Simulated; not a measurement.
## SiC (F-43m): Si_i (4-fold void), q = +1

One charge state (+1) of a self-interstitial in SiC (F-43m), run in a cell of 54 host atoms with 1 Si put in.

Program: an electronic-structure code. Level of theory: plane-wave PAW DFT, r2SCAN and PBEsol; relaxation and single points of a defect supercell at fixed charge in a uniform background. Results are calculated unless marked as measured.

Most raw output is cut from this account.

## Step 1: The starting structure

The cell holds 55 atoms: 28 Si and 27 C. Its edges and angles: a = 9.242 Å, b = 9.242 Å, c = 9.242 Å, α = 60.0°, β = 60.0°, γ = 60.0°. It derives from SiC (space group F-43m). Nearest the centre at fractional (0.250, 0.917, 0.250): Si55 at 0.00 Å, Si21 at 1.89 Å, Si3 at 1.89 Å, Si19 at 1.89 Å, Si33 at 1.89 Å, C4 at 2.18 Å, C20 at 2.18 Å, C2 at 2.18 Å. The cell carries charge +1.

Structure file:

```xyz
55
Lattice="0.0000 6.5349 6.5349 6.5349 0.0000 6.5349 6.5349 6.5349 0.0000" Properties=species:S:1:pos:R:3 pbc="T T T"
Si    0.0000    0.0000    0.0000
C     1.0891    1.0891    1.0891
Si    2.1783    2.1783    0.0000
C     3.2674    3.2674    1.0891
Si    4.3566    4.3566    0.0000
C     5.4457    5.4457    1.0891
Si    2.1783    0.0000    2.1783
C     3.2674    1.0891    3.2674
Si    4.3566    2.1783    2.1783
C     5.4457    3.2674    3.2674
Si    6.5349    4.3566    2.1783
C     7.6240    5.4457    3.2674
Si    4.3566    0.0000    4.3566
C     5.4457    1.0891    5.4457
Si    6.5349    2.1783    4.3566
C     7.6240    3.2674    5.4457
Si    8.7132    4.3566    4.3566
C     9.8023    5.4457    5.4457
Si    0.0000    2.1783    2.1783
C     1.0891    3.2674    3.2674
Si    2.1783    4.3566    2.1783
C     3.2674    5.4457    3.2674
Si    4.3566    6.5349    2.1783
C     5.4457    7.6240    3.2674
Si    2.1783    2.1783    4.3566
C     3.2674    3.2674    5.4457
Si    4.3566    4.3566    4.3566
C     5.4457    5.4457    5.4457
Si    6.5349    6.5349    4.3566
C     7.6240    7.6240    5.4457
Si    4.3566    2.1783    6.5349
C     5.4457    3.2674    7.6240
Si    6.5349    4.3566    6.5349
C     7.6240    5.4457    7.6240
Si    8.7132    6.5349    6.5349
C     9.8023    7.6240    7.6240
Si    0.0000    4.3566    4.3566
C     1.0891    5.4457    5.4457
Si    2.1783    6.5349    4.3566
C     3.2674    7.6240    5.4457
Si    4.3566    8.7132    4.3566
C     5.4457    9.8023    5.4457
Si    2.1783    4.3566    6.5349
C     3.2674    5.4457    7.6240
Si    4.3566    6.5349    6.5349
C     5.4457    7.6240    7.6240
Si    6.5349    8.7132    6.5349
C     7.6240    9.8023    7.6240
Si    4.3566    4.3566    8.7132
C     5.4457    5.4457    9.8023
Si    6.5349    6.5349    8.7132
C     7.6240    7.6240    9.8023
Si    8.7132    8.7132    8.7132
C     9.8023    9.8023    9.8023
Si    7.6240    3.2674    7.6240
```

Known beforehand: the electronic dielectric constant, 7.06, and the static one, 10.43, computed on the host (DFPT, PBEsol, on the r2SCAN cell), and a cell off the functional's own equilibrium shifts the ionic part.

The cell's shortest repeat is 9.2 Å.

Spin is on, and the cell's moment is fixed at 1 μB.

## Step 2: Relaxing the atoms, r2SCAN

Random displacements of about 0.05 Å break the site symmetry at the start, so that the relaxation can reach a distorted minimum if there is one. Forces are taken on a 2×2×2 shifted mesh. The cell holds 1 electron fewer than the neutral one, with a uniform background that keeps it neutral on the whole. The electron count is odd, so at least one spin is unpaired; this run locks the moment at 1 μB.

qp1_M1.relax/input.yaml

```yaml
crystal:
  lattice:
    - [0.0, 2.17829624, 2.17829624]
    - [2.17829624, 0.0, 2.17829624]
    - [2.17829624, 2.17829624, 0.0]
  atoms:
    - { symbol: Si, position: [0.0, 0.0, 0.0] }
    - { symbol: C, position: [0.25, 0.25, 0.25] }
  supercell: [3, 3, 3]
  defects: [{ interstitial: { symbol: Si, position: [0.25, 0.916667, 0.25] } }]
total_charge: 1
basis:
  ecutwfc: 500
  xc_grid: 2
hamiltonian:
  xc: r2scan
  pseudopotentials: { kind: paw, paw: { folder: soft_1 } }
kpoints:
  mp_grid: { grid: [2, 2, 2], shift: [0.5, 0.5, 0.5] }
magnetization:
  spin_polarized: true
  initial_magnetization: 1
  spin_locking: { lock_magnetization: hard }
scf:
  occupations: { method: fixed }
  max_iter: 100
output:
  forces: true
  charged_corrections: { epsilon: 7.06, static_epsilon: 10.43 }
relax:
  f_tol: 0.02
  max_steps: 80
  random_displacement: { amplitude: 0.05, seed: 4354 }
checkpoint:
  write: "../qp1_M1.relax.run"
  compress: false
  write_wavefunctions: true
  write_every: 100000
```

The run is started by

```bash
$ dft run input.yaml --threads 4 --pin off --max-ram 7536MiB --backend cpu --events-out ev --progress --plain --runs-dir out
```

The job ended after 11 min (4 threads of Arm Neoverse V2, shared host; peak memory 3.2 GiB).

Step by step:

| step | energy less that of the first step (eV) | largest force component (eV/Å) |
| --- | --- | --- |
| 1 | 0.0000 | 9.8026 |
| 2 | -6.6274 | 3.1103 |
| 3 | -7.7967 | 0.6689 |
| 4 | -7.9661 | 0.7033 |
| 5 | -8.0898 | 0.9652 |
| 6 | -8.5097 | 1.2392 |
| 7 | -8.9807 | 1.2280 |
| 8 | -9.2129 | 1.3194 |
| 9 | -9.3592 | 0.2342 |
| 10 | -9.3680 | 0.1307 |
| 11 | -9.3709 | 0.0542 |
| 12 | -9.3712 | 0.0819 |
| 13 | -9.3648 | 0.2399 |
| 14 | -9.3733 | 0.0164 |

Relaxation step 13 was tried and not accepted.

The atoms that moved most (Å, from the sites as typed, ahead of the random displacement, the mean shift of all atoms taken out):

```
atom      dx      dy      dz  length
Si21   0.727   0.728  -0.451   1.123
Si55   0.325   0.325   0.664   0.808
 C20  -0.156  -0.156   0.100   0.243
Si19  -0.149  -0.149   0.018   0.211
 C22   0.105   0.105   0.092   0.175
Si23   0.099   0.099   0.008   0.140
 Si3  -0.074  -0.052  -0.056   0.106
Si33  -0.052  -0.074  -0.055   0.106
```

The largest force component ends at 0.0164 eV/Å, within the tolerance of 0.02 eV/Å. The energy fell by 9.37 eV, counted from the randomly displaced start.

Neighbours of Si55 at the end:

| atom | distance (Å) |
| --- | --- |
| C20 | 1.752 |
| C4 | 1.960 |
| C34 | 1.960 |
| Si21 | 2.110 |
| Si19 | 2.254 |
| Si3 | 2.428 |
| Si33 | 2.429 |
| C2 | 2.666 |
| C32 | 2.666 |

Among the bonds that opened: Si21–C20 1.89 to 3.24 Å.

Among the atoms that came to bonding distance: Si21–Si5 2.39 Å (from 3.08); Si21–Si23 2.24 Å (from 3.08); Si21–Si35 2.39 Å (from 3.08).

## Step 3: Levels and charges at this geometry

This run also reports how far each state near the gap is spread, and the spin density at the nuclei.

qp1_M1.point/input.yaml

```yaml
crystal:
  checkpoint: "../qp1_M1.relax.run"
  host: checkpoint
total_charge: 1
basis:
  ecutwfc: 500
  xc_grid: 2
hamiltonian:
  xc: r2scan
  pseudopotentials: { kind: paw, paw: { folder: soft_1 } }
kpoints:
  mp_grid: { grid: [2, 2, 2], shift: [0.5, 0.5, 0.5] }
magnetization:
  spin_polarized: true
  initial_magnetization: 1
  spin_locking: { lock_magnetization: hard }
scf:
  occupations: { method: fixed }
  max_iter: 100
output:
  forces: true
  eigenvalues: true
  charged_corrections:
    epsilon: 7.06
    static_epsilon: 10.43
    defect_position: [0.25, 0.916667, 0.25]
  eigenstates: { localisation: true }
  populations: true
  efg: {}
checkpoint:
  read: "../qp1_M1.relax.run"
  write: "../qp1_M1.point.run"
  compress: false
  write_wavefunctions: false
  write_every: 100000
```

The job ended after 43 s (4 threads; peak memory 2.7 GiB).

From eigenstates.tsv, first k-point; energies on the run's zero. The participation number counts the atoms that a state is spread over, of 55; bands count from 0.

```csv
spin,band,energy (eV),occupation,participation,largest share on,share
down,103,8.954,1.00,40.2,C32,0.04
down,104,8.959,1.00,37.3,C22,0.06
down,105,9.049,1.00,28.5,C24,0.09
down,106,9.478,1.00,37.6,C48,0.04
down,107,9.525,1.00,39.4,C48,0.04
down,108,10.719,1.00,15.7,Si21,0.20
down,109,11.322,0.00,14.7,Si55,0.21
down,110,12.556,0.00,48.8,Si19,0.04
down,111,12.572,0.00,49.3,Si15,0.03
down,112,12.781,0.00,44.1,Si21,0.04
down,113,13.098,0.00,49.3,Si55,0.04
up,104,8.937,1.00,36.6,C22,0.06
up,105,9.017,1.00,29.5,C24,0.09
up,106,9.458,1.00,37.3,C48,0.05
up,107,9.502,1.00,39.0,C48,0.04
up,108,10.311,1.00,18.4,Si55,0.15
up,109,10.728,1.00,16.7,Si21,0.16
up,110,12.515,0.00,48.9,Si19,0.04
up,111,12.550,0.00,49.5,Si15,0.03
up,112,12.726,0.00,41.5,Si21,0.05
up,113,13.054,0.00,48.4,Si55,0.04
up,114,13.067,0.00,45.1,Si55,0.06
```

Under r2SCAN at the first k-point of a 2×2×2 shifted mesh, the highest filled state is spin up, spread over 17 of 55 atoms, and the lowest empty one, 0.59 eV above it, is spin down, spread over 15 of 55 atoms.

Löwdin populations of the atoms near the centre, and their excess over far atoms of the same element, which can also hold differences between inequivalent host sites (the log counts sites from 0):

```csv
atom,distance from the centre (Å),electrons,excess
Si55,0.80,3.123,0.195
Si33,1.91,2.951,0.024
Si3,1.92,2.951,0.024
Si19,2.07,2.944,0.016
C34,2.13,4.888,-0.078
C4,2.14,4.888,-0.078
C32,2.23,4.940,-0.026
C2,2.24,4.939,-0.026
```

The largest moments in the atoms' spheres: Si55 0.07, Si21 0.04, C2 0.03, C32 0.03, C36 0.02, C6 0.02 μB.

Isotropic hyperfine couplings from the contact spin densities (Fermi contact term with core polarisation, no dipolar part), the largest:

```csv
atom,isotope,distance from the centre (Å),contact spin density (e/Å³),A (MHz)
Si55,29Si,0.80,4.04,-532.2
Si21,29Si,2.65,2.21,-291.2
Si3,29Si,1.92,0.194,-25.6
Si33,29Si,1.91,0.194,-25.6
Si19,29Si,2.07,0.174,-22.9
C2,13C,2.24,0.133,22.2
C32,13C,2.23,0.133,22.2
C28,13C,3.75,0.123,20.5
C40,13C,3.77,0.123,20.5
C16,13C,2.24,0.121,20.1
```

## Step 4: Levels and charges at this geometry, PBEsol

PBEsol on the same structure is run to see how far the result rests on the functional, though not on the errors that semilocal functionals share. This run also reports how far each state near the gap is spread, and the spin density at the nuclei.

qp1_M1.pbesol/input.yaml

```yaml
crystal:
  checkpoint: "../qp1_M1.relax.run"
  host: checkpoint
total_charge: 1
basis:
  ecutwfc: 420
  xc_grid: 2
hamiltonian:
  xc: pbesol
  pseudopotentials: { kind: paw, paw: { folder: soft_1 }, xc_functional: pbe }
kpoints:
  mp_grid: { grid: [2, 2, 2], shift: [0.5, 0.5, 0.5] }
magnetization:
  spin_polarized: true
  initial_magnetization: 1
  spin_locking: { lock_magnetization: hard }
scf:
  occupations: { method: fermi_dirac, width: 0.01 }
  max_iter: 100
output:
  forces: true
  eigenvalues: true
  charged_corrections:
    epsilon: 7.06
    static_epsilon: 10.43
    defect_position: [0.25, 0.916667, 0.25]
  eigenstates: { localisation: true }
  populations: true
  efg: {}
  band_densities: [{ bands: [v1, v1] }, { bands: [c1, c1] }]
  write_density: true
  write_potential: true
  volumetric_format: npy
checkpoint:
  write: "../qp1_M1.pbesol.run"
  compress: false
  write_wavefunctions: false
  write_every: 100000
```

Elapsed: 59 s, on 4 threads; peak memory 2 GiB.

Under PBEsol at a 2×2×2 shifted mesh the largest force component on this structure is 0.25 eV/Å, so it isn't at rest in these settings.

The largest moments in the atoms' spheres: Si55 0.06, Si21 0.04, C2 0.03, C32 0.03, C36 0.02, C6 0.02 μB.

Contact couplings A = (2/3) μ0 ge μB gN μN ρs / (2S h), for each element's most abundant magnetic isotope:

```
atom  isotope  distance from the centre (Å)  contact spin density (e/Å³)  A (MHz)
Si55     29Si                          0.80                         3.06   -403.3
Si21     29Si                          2.65                         2.25   -295.8
 Si3     29Si                          1.92                        0.215    -28.2
Si33     29Si                          1.91                        0.214    -28.2
Si19     29Si                          2.07                        0.169    -22.2
```

Spin density in the ac plane at fractional y = 0.917, through the centre, with atoms of Si within 0.45 Å of it.

Values in e/Å³, 13 rows by 16 columns, each cell a mean:
```
0.00 0.00 0.00 0.00 0.00 0.00 0.00 0.00 0.00 0.00 0.00 0.00 0.00 0.00 0.00 0.00
0.00 0.00 0.00 0.00 0.00 0.00 0.00 0.00 0.00 0.00 0.00 0.00 0.00 0.00 0.00 0.00
0.00 0.00 0.00 0.00 0.00 0.00 0.00 0.00 0.00 0.00 0.00 0.00 0.00 0.00 0.00 0.00
0.00 0.00 0.00 0.00 0.00 0.00 0.00 0.00 0.00 0.00 0.00 0.00 0.00 0.00 0.00 0.00
0.00 0.00 0.02 0.03 0.03 0.00 0.00 0.00 0.00 0.00 0.00 0.00 0.00 0.00 0.00 0.00
0.00 0.00 0.01 0.06 0.07 0.03 0.00 0.00 0.00 0.00 0.00 0.00 0.00 0.00 0.00 0.00
0.00 0.00 0.00 0.01 0.02 0.01 0.01 0.00 0.00 0.00 0.00 0.00 0.00 0.00 0.00 0.00
0.00 0.00 0.00 0.00 0.01 0.01 0.00 0.00 0.00 0.00 0.00 0.00 0.00 0.00 0.00 0.00
0.00 0.00 0.03 0.06 0.03 0.01 0.01 0.00 0.00 0.00 0.00 0.00 0.00 0.00 0.00 0.00
0.00 0.00 0.02 0.09 0.10 0.03 0.00 0.00 0.00 0.00 0.00 0.00 0.00 0.00 0.00 0.00
0.00 0.00 0.00 0.02 0.07 0.05 0.01 0.00 0.00 0.00 0.00 0.00 0.00 0.00 0.00 0.00
0.00 0.00 0.00 0.00 0.00 0.01 0.00 0.00 0.00 0.00 0.00 0.00 0.00 0.00 0.00 0.00
0.00 0.00 0.00 0.00 0.00 0.00 0.00 0.00 0.00 0.00 0.00 0.00 0.00 0.00 0.00 0.00
```
Columns run along a (9.2 Å), rows up along c (9.2 Å). Atoms in or near the plane, at fractional coordinates: Si at (0.30, 0.48), Si at (0.30, 0.25).

## Step 5: Summary of results

* charge: +1
* total moment: 1.00 μB, locked in the input
* energy gained in the first finished relaxation of this state as set up: 9.37 eV, from the start as set up
* largest displacement from the places given at the start (r2SCAN): 1.12 Å
* neighbours of Si55 (r2SCAN): C 1.75, C 1.96, C 1.96, Si 2.11, Si 2.25, Si 2.43, Si 2.43 Å
* highest filled state at the first k-point (r2SCAN, 2×2×2 shifted mesh): spin up, spread over 17 of 55 atoms
* lowest empty state at the first k-point (r2SCAN, 2×2×2 shifted mesh): 0.59 eV above it, spin down, spread over 15 of 55 atoms
* largest contact hyperfine coupling (r2SCAN, 2×2×2 shifted mesh): -532 MHz (29Si, Si55)
* states at the filling edge (PBEsol, 2×2×2 shifted mesh): highest filled above lowest empty

What this shows: At charge +1 the cell relaxes by 9.37 eV from its start (a figure that depends in part on that start) in its first finished relaxation; after the last one (r2SCAN) atoms stand up to 1.12 Å from the places given at the start; at the first k-point (r2SCAN, 2×2×2 shifted mesh) the highest filled state is spread over 17 of 55 atoms and the lowest empty one lies 0.59 eV above it. The energy fell by 9.373 eV from the randomly displaced start; against the sites as typed, Si21 ends farthest off, by 1.12 Å, once the mean shift is taken out. Si55 ends 0.80 Å from where it was put, so the defect's name tells the start alone. Under PBEsol at a 2×2×2 shifted mesh, the highest filled level lies above the lowest empty one, over k-points or spin channels, under a smearing of 0.01 eV. What this leaves open (r2SCAN results): r2SCAN makes the gap too small and tends to spread out bound carriers.

[Logs are printed without paths, hosts, clocks, repeated set-up lines and the standing remarks that a program may print on its own settings, such as how far it seeks lower states.]

[Hosts, paths, dates, database ids (printed as entryN), source tags and the programs' standing remarks are cut or masked in the printed files.]

[A defect's name tells the site on which it was built; relaxed atoms can leave that site.]

[For some hosts the program warned that the k-mesh of the response run may be too coarse for force constants and the static dielectric constant; such warnings are not shown here.]
